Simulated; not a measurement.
# Ta3SeS5 (S on 83 % of the Se sites, one arrangement): unfolded bands, part 2 of 2

How much of the parent's band structure survives the second element in Ta3SeS5 (S on 83 % of the Se sites, one arrangement)? Spin–orbit coupling is left out of the bands unless a step names it.

DFT, PBE, plane-wave PAW, default files, scalar-relativistic.

So far: The structure; Relaxation; Unfolding onto the small cell.

The structure was built from a prototype and need not be the compound's stable phase.

**3. Unfolding onto the small cell (continued)**

Electrostatic potential energy in the bc plane at fractional x = 0.165, with atoms of Ta and S and Se within 0.2 Å of it. With pseudopotentials it is smooth inside the atoms' cores, unlike the true potential.

Ten even steps from '0' (-28 eV) to '9' (15 eV), each cell a mean:
```
7886445899999998655
7874565589999998766
8874676489998767888
9874565589996212688
8887545799984010378
8778878999995010278
6667899999997301478
6557899999999866887
6567899999999999988
8777899999999999998
8888899999999999999
8888899999998899988
6788999999987788876
1368999999986678741
0047999999987788510
0027899999998888500
0037888899999998610
1258876899999999752
6788876799999999887
8899988899999998888
9999999999999988888
8999999999999988788
8899999999999988767
7888888999999998655
```
Columns run along b (6.8 Å; values clipped at the 3rd and 97th percentile), rows up along c (8.9 Å). Atoms in or near the plane, at fractional coordinates: Ta at (0.00, 0.34), S at (0.75, 0.78), Se at (0.28, 0.89).

The spectra weight each projected shell by its atomic cross section (Dirac–Hartree–Slater) and angular factor, for unpolarised light with the analyser at 45° from the beam. Broadening, on top of any smearing of the DOS itself: a Gaussian of 0.15 eV and a Lorentzian of 0.2 eV plus 0 times the binding energy (full widths), Fermi edge at 300 K. The files freeze Ta 4f, so the spectra stop above those lines. Curves are cut 10 eV under the photon energy, above any shell that the free atom's threshold puts out of reach, or at the lower edge of the window: 11.2 eV at 21.2 eV, 16.6 eV at 100 eV, 16.6 eV at 900 eV, 16.6 eV at 1486.7 eV and 16.6 eV at 8047.8 eV. A star in tables and legends marks shells that hold the states left over by the projection (1.1 % of the filled ones), a stand-in for orbitals that the files don't project on. Dipole terms alone, which is rough above 3 keV; no background, satellites or final-state effects.

Share of each shell in the spectrum's area (%), by photon energy:

| shell | 21.2 eV | 100 eV | 900 eV | 1486.7 eV | 8047.8 eV |
| --- | --- | --- | --- | --- | --- |
| S 3s | 0.0 | 20.3 | 23.9 | 23.8 | 27.2 |
| S 3p | 23.8 | 60.4 | 26.1 | 17.6 | 4.8 |
| Se 4s | 0.0 | 2.3 | 4.6 | 5.4 | 12.5 |
| Se 4p | 8.8 | 2.9 | 8.5 | 8.7 | 7.7 |
| Ta 6s | 0.0 | 0.3 | 0.9 | 1.2 | 4.3 |
| Ta 5d | 67.1 | 13.6 | 35.9 | 43.1 | 42.9 |

States with weight above 0.08 nearest the zero at Γ of the zone, within the window kept, -6.9 to 3.5 eV (levels that the program groups as degenerate share a row):

| E (eV) | weight, total |
| --- | --- |
| -3.69 | 0.56 |
| -3.37 | 0.13 |
| -3.04 | 0.13 |
| -1.14 | 0.85 |
| -0.54 | 0.91 |
| -0.49 | 0.92 |
| -0.29 | 0.10 |
| 0.03 | 0.86 |
| 0.18 | 0.97 |
| 0.23 | 0.95 |

States with weight above 0.08 nearest the zero at M of the zone, within the window kept, -6.9 to 3.5 eV (levels that the program groups as degenerate share a row):

| E (eV) | weight, total |
| --- | --- |
| -4.38 | 0.88 |
| -3.73 | 0.66 |
| -3.69 | 0.22 |
| -3.55 | 0.10 |
| -3.45 | 0.82 |
| -2.54 | 0.09 |
| -2.00 | 0.83 |
| -0.89 | 0.95 |
| 2.54 | 0.94 |
| 3.09 | 0.95 |

States with weight above 0.08 nearest the zero at K of the zone, within the window kept, -6.9 to 3.5 eV (levels that the program groups as degenerate share a row):

| E (eV) | weight, total |
| --- | --- |
| -3.11 | 0.16 |
| -3.09 | 0.50 |
| 1.33 | 0.74 |
| 1.55 | 0.12 |
| 1.80 | 0.44 |
| 1.88 | 0.23 |
| 1.94 | 0.28 |
| 1.97 | 0.19 |
| 2.19 | 0.37 |
| 2.26 | 0.44 |

States with weight above 0.08 nearest the zero at A of the zone, within the window kept, -6.9 to 3.5 eV (levels that the program groups as degenerate share a row):

| E (eV) | weight, total |
| --- | --- |
| -3.66 | 0.40 |
| -3.49 | 0.31 |
| -3.26 | 0.25 |
| -1.77 | 0.09 |
| -0.70 | 0.90 |
| -0.64 | 0.89 |
| 0.13 | 0.85 |
| 0.19 | 0.87 |
| 0.28 | 0.22 |
| 1.00 | 0.95 |

The largest force component on a free atom is 0.027 eV/Å, so the atoms are at rest for these settings too. At the Fermi level the DOS is 8.40 states/eV a cell, and on the broadened curves Ta 5d holds 68 % of the total there.

**4. Before relaxation**

The unrelaxed cell shows how much of the result comes from relaxation.

Contents of input.yaml:

```yaml
crystal:
  lattice:
    - [3.3699809598, 5.836978243, 0.0]
    - [1.6849904799, 2.9184891215, -5.9524498562]
    - [-6.7399619196, 5.836978243, 0.0]
  atoms:
    - { symbol: Ta, position: [0.0, 0.0, 0.0] }
    - { symbol: Ta, position: [0.1666666667, 0.0, 0.3333333333] }
    - { symbol: Ta, position: [0.3333333333, 0.0, 0.6666666667] }
    - { symbol: Ta, position: [0.5, 0.0, 0.0] }
    - { symbol: Ta, position: [0.6666666667, 0.0, 0.3333333333] }
    - { symbol: Ta, position: [0.8333333333, 0.0, 0.6666666667] }
    - { symbol: Se, position: [0.3455258572, 0.75339273, 0.1111111111] }
    - { symbol: S, position: [0.5121925239, 0.75339273, 0.4444444445] }
    - { symbol: S, position: [0.6788591905, 0.75339273, 0.7777777778] }
    - { symbol: S, position: [0.8455258572, 0.75339273, 0.1111111111] }
    - { symbol: S, position: [0.0121925239, 0.75339273, 0.4444444445] }
    - { symbol: S, position: [0.1788591906, 0.75339273, 0.7777777778] }
    - { symbol: S, position: [0.6544741428, 0.24660727, 0.8888888889] }
    - { symbol: S, position: [0.8211408094, 0.24660727, 0.2222222222] }
    - { symbol: S, position: [0.9878074761, 0.24660727, 0.5555555555] }
    - { symbol: Se, position: [0.1544741428, 0.24660727, 0.8888888889] }
    - { symbol: S, position: [0.3211408094, 0.24660727, 0.2222222222] }
    - { symbol: S, position: [0.4878074761, 0.24660727, 0.5555555555] }
kpoints:
  mp_grid: { grid: [6, 6, 4] }
scf:
  occupations: { method: fermi_dirac, width: 0.05 }
  n_extra_bands: 20
hamiltonian:
  xc: pbe
  pseudopotentials: { kind: paw }
output:
  forces: true
  stress: true
  efg: { contact_densities: true }
  dos:
    projected:
      site_lists:
        Ta: [0, 1, 2, 3, 4, 5]
        Se: [6, 15]
        S: [7, 8, 9, 10, 11, 12, 13, 14, 16, 17]
    de: 0.05
    e_range: [-30, 12]
    method: { smearing: { sigma: 0.1, scheme: gaussian } }
  eigenstates:
    kpoints:
      - [0.0, 0.0, 0.0]
      - [0.1, 0.05, -0.05]
      - [0.2, 0.1, -0.1]
      - [0.3, 0.15, -0.15]
      - [0.4, 0.2, -0.2]
      - [0.5, 0.25, -0.25]
      # [... 38 more points ...]
      - [0.27777667, 0.13888833, 0.19444417]
      - [0.333332, 0.166666, 0.333333]
    e_range: [-9.0, 4.0]
    unfold: { supercell_matrix: [[2, 2, 0], [1, 1, -1], [-1, 2, 0]] }
```

Run with:

```bash
dft run input.yaml --threads 4 --pin off --max-ram 12288MiB --backend cpu --events-out ev --progress --plain --runs-dir out
```

Wall time 70 s (4 threads of Arm Neoverse V2, shared host); peak memory 2.4 GiB; 4.6 min of CPU time.

This step gave:

```yaml
free_energy: -79568.7784 eV
energy_at_zero_smearing: -79568.7364 eV
smearing_term_ts: 0.08403 eV
fermi_energy: 10.91 eV
pressure: 10.69 GPa
share_of_occupied_states_in_no_projected_shell: 0.0109 of the occupied states in the window
dos_at_the_fermi_level: 10.41 states/eV/cell
```

A(k,E), total over k along the path and E. Zero: Fermi level.

Ten even steps from '_' (0.01 eV⁻¹) to '@' (4.01 eV⁻¹), each cell a mean:
```
________--======**##**==..::______________..--++++====**::__
______++==________..::--::__::__________::------________++==
____++::__________..--::..----::____::==::::..____________**
__++::__________..::..::--__::**..::::__::..____________....
@@++..__________::______..----==@@**==++++::____________::__
--..----..____::________________::======..::--________::____
##::__..------..________________++####**..____--::__::..____
++##==..____________________--++##..__::==______::--..______
__----==__________________::..==__::____::--::..::--..______
____..--**----::________......::____..____--**##++++**::____
____::__::::__........::::__==..____..__::==____..__..==::__
____....__::==++==--==::..--::______..--::....________::--**
....--==--------####%%##**==::::......::..--++++==....::****
##**..--..++**++==..__::--__--==########==..::--==####**--__
____--==**======::::..----++==::________::::--____....__::..
______..::______::++##++++##..__________::**--==--------==%%
______----________::====--__::______..--::__::--________::--
__..--____::____::::________..::____::________..::____..::__
----______..----..____________..----____________..----::____
____________________________________________________________
____________________________________________________________
____________________________________________________________
```
Columns: k along the path (Å⁻¹) from 0 to 5.17 (not evenly spaced); rows upwards: E (eV) from -8.7 to 2.45.

Peaks of A(k,E) at the labelled points: for each region the eleven nearest the zero at most, each over 6 % of that point's highest, and the highest may be left out; weight and spread sum the levels within three half widths or 0.3 eV, so near peaks share levels. Peaks of the spectral function:

| point | weight on | E (eV) | A (1/eV) | weight near the peak | rms spread of levels (eV) |
| --- | --- | --- | --- | --- | --- |
| Γ | total | -6.96 | 3.945 | 0.994 | 0.004 |
| Γ | total | -4.28 | 7.896 | 1.994 | 0.015 |
| Γ | total | -1.4 | 3.835 | 0.984 | 0.043 |
| Γ | total | -0.76 | 7.927 | 1.964 | 0.009 |
| Γ | total | -0.04 | 8.174 | 2.996 | 0.132 |
| Γ | total | 0.24 | 4.619 | 2.996 | 0.132 |
| M | total | -7.04 | 3.942 | 0.991 | 0.002 |
| M | total | -4.7 | 4.551 | 1.971 | 0.103 |
| M | total | -4.5 | 4.627 | 1.994 | 0.108 |
| M | total | -4.12 | 4.255 | 1.018 | 0.028 |
| M | total | -3.44 | 4.058 | 0.995 | 0.02 |
| M | total | -2.26 | 3.901 | 0.995 | 0.042 |
| M | total | -0.82 | 3.926 | 0.991 | 0 |
| M | total | 2.34 | 3.99 | 1.004 | 0.029 |
| K | total | -5.82 | 4.348 | 2.23 | 0.149 |
| K | total | -5.52 | 7.962 | 2.043 | 0.043 |
| K | total | -3.82 | 7.952 | 1.995 | 0.021 |
| K | total | -3.24 | 4.067 | 0.99 | 0.019 |
| K | total | 1.08 | 3.742 | 0.989 | 0.024 |
| K | total | 2.08 | 7.441 | 1.988 | 0.031 |
| A | total | -5.8 | 3.957 | 0.992 | 0 |
| A | total | -4.26 | 7.865 | 1.999 | 0.02 |
| A | total | -3.52 | 4.048 | 0.997 | 0.011 |
| A | total | -0.88 | 7.522 | 1.965 | 0.02 |
| A | total | -0.06 | 8.006 | 1.991 | 0.001 |
| A | total | 1.18 | 3.972 | 0.993 | 0 |
| L | total | -7.12 | 3.919 | 0.993 | 0.003 |
| L | total | -5.28 | 3.975 | 0.996 | 0.029 |
| L | total | -4.4 | 4.754 | 1.989 | 0.08 |
| L | total | -4.24 | 4.799 | 1.993 | 0.081 |
| L | total | -2.3 | 4.235 | 1.953 | 0.143 |
| L | total | -2.02 | 4.217 | 1.972 | 0.146 |
| L | total | -1.26 | 3.177 | 1.004 | 0.044 |
| L | total | 2.32 | 4.029 | 1.004 | 0.029 |
| H | total | -5.6 | 9.988 | 2.973 | 0.041 |
| H | total | -3.78 | 4.744 | 2.976 | 0.104 |
| H | total | -3.56 | 8.324 | 2.974 | 0.103 |
| H | total | 1.14 | 3.96 | 1.998 | 0.147 |
| H | total | 1.44 | 8.188 | 2.271 | 0.078 |

Levels are drawn here with a half width of 0.08 eV, so heights of A(k,E) don't compare between steps with other widths.

The two runs compared:

| quantity | this run | base run | difference |
| --- | --- | --- | --- |
| DOS at the Fermi level (states/eV/cell) | 10.409 | 8.4009 | 2.01 |

**5. Summary of results**

```
least gap of the main run, on its meshes and path                                                       : under 0.05 eV or none
weight of the stored levels near the edges (6 eV each way at most) held by levels of under half a state : 33 %, in 26.1 levels a point
strongest listed peak within 13 eV of the zero, at 1486.7 eV                                            : 3.8 eV binding, mostly Ta 5d
strongest listed peak within 13 eV of the zero, at 21.2 eV                                              : 3.8 eV binding, mostly Ta 5d
Ta 5d centre of the filled part                                                                         : -4.41 eV (3.8 states an atom)
```

In words: In Ta3SeS5 (S on 83 % of the Se sites, one arrangement), 40 % of the unfolded weight of the stored levels near the edges (6 eV each way at most) lies in levels of weight 0.8 or more, which follow one band of the small cell, and 33 % in levels under 0.5 (counting the strongest levels, 40 or so a point); close or degenerate levels can share a band's weight without a visible splitting, and the cell has no clear gap on its mesh. At 21.2 eV the valence spectrum has its highest listed peaks within 10.8 eV at 0.3 eV (Ta 5d), 2.6 eV (Ta 5d), 3.8 eV (Ta 5d) and 5.3 eV (Ta 5d). At 1486.7 eV the valence spectrum has its highest listed peaks within 13 eV at 0.3 eV (Ta 5d), 2.5 eV (mixed, Ta 5d leading), 3.8 eV (Ta 5d) and 5.3 eV (Ta 5d), and the deeper S 3s line at 13.1 eV is higher still. The shell named is the one with most of the intensity, cross sections included, not always the one with most states there. The run has no spin polarisation and ends without a clear gap; magnetic or distorted states weren't searched for. Spin–orbit coupling is left out, which matters for the heavy atoms here. Point labels of the unfolded spectra are those of the small cell's ideal zone; band tables of other cells use their own zones, and a strained cell shifts the points a little. One cell of 18 atoms and one direction of each star were sampled; over many such cells the split levels would merge into broadened bands.

[Logs are printed without paths, hosts, clocks, repeated set-up lines and the standing remarks that a program may print on its own settings, such as how far it seeks lower states.]

[Hosts, paths, dates, database ids (printed as entryN), source tags and the programs' standing remarks are cut or masked in the printed files.]

[Maps of the electrostatic potential energy from the program leave out the sawtooth potential of an applied field or a dipole correction, so their vacuum need not be flat; work functions include it.]
